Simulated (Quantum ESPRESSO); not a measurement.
Some values are withheld and marked by numbers in brackets.

```
NaP3 (Pm-3m): zone-centre phonons
1.0
     3.92663    0.00000    0.00000
     0.00000    3.92663    0.00000
     0.00000    0.00000    3.92663
Na P
1 3
Direct
  0.00000 0.00000 0.00000
  0.00000 0.50000 0.50000
  0.50000 0.50000 0.00000
  0.50000 0.00000 0.50000
# method: DFT LDA, scalar-relativistic, plane waves, GBRV ultrasoft pseudopotentials
# program: Quantum ESPRESSO 7.5
# settings of one run: cutoff 45 Ry, 8×8×8 k-mesh, Marzari-Vanderbilt occupations, smearing width 0.02 Ry, response threshold 1.00e-18, q point (0, 0, 0)
# notes: The structure was built from a prototype and need not be the compound’s stable phase. These are harmonic frequencies at zero temperature: anharmonic shifts and linewidths and thermal expansion are left out. In a metal the frequencies hang on the k mesh and the smearing, most of all near Kohn anomalies.
# space group after relaxation: Pm-3m
# volume per atom: 15.1 Å³
# highest optical zone-centre mode (no LO-TO term): [1]
# lowest optical zone-centre mode: -119.3 cm⁻¹
# imaginary optical modes at the zone centre (no q mesh in this session): yes
```

Q: Give the missing entries.

[1] highest optical zone-centre mode (no LO-TO term) (NaP3): 307.0 cm⁻¹. At the LDA level the optical modes of NaP3 (Pm-3m) at the zone centre run from 119i to 307 cm⁻¹, so the structure is a saddle point, with 3 modes beyond 10i cm⁻¹ there.

Measured cost of this study's runs, whether or not they are used above (LDA, NaP3, 4 atoms, cutoff 45 Ry), on shared hosts:

| program | run | k-mesh | hardware | runs | wall time |
| --- | --- | --- | --- | --- | --- |
| Quantum ESPRESSO's pw.x | SCF | 6×6×6 | 4 MPI ranks of Arm Neoverse V2 | 1 | 2.7 s |
| Quantum ESPRESSO's pw.x | cell relaxation | 8×8×8 | 4 MPI ranks of Arm Neoverse V2 | 1 | 26 s |
| Quantum ESPRESSO's pw.x | SCF | 8×8×8 | 4 MPI ranks of Arm Neoverse V2 | 1 | 5.2 s |
| Quantum ESPRESSO's ph.x | phonons by linear response | 8×8×8 | 4 MPI ranks of Arm Neoverse V2 | 1 | 2.3 min |
| Quantum ESPRESSO's dynmat.x | zone-centre modes, IR and Raman | 8×8×8 | 1 thread of Arm Neoverse V2 | 2 | 0.45 s each |
| Quantum ESPRESSO's dynmat.x | zone-centre modes, IR and Raman (altered settings) | 8×8×8 | 1 thread of Arm Neoverse V2 | 1 | 0.45 s |

Each time is that of one step. Some steps read the files of earlier runs, which need not all be listed here.

[Host names and launcher messages were left out of these logs when they were recorded.]

[Logs are printed without paths, hosts, clocks, repeated set-up lines and the standing remarks that a program may print on its own settings, such as how far it seeks lower states.]

[Hosts, paths, dates, database ids (printed as entryN), source tags and the programs' standing remarks are cut or masked in the printed files.]
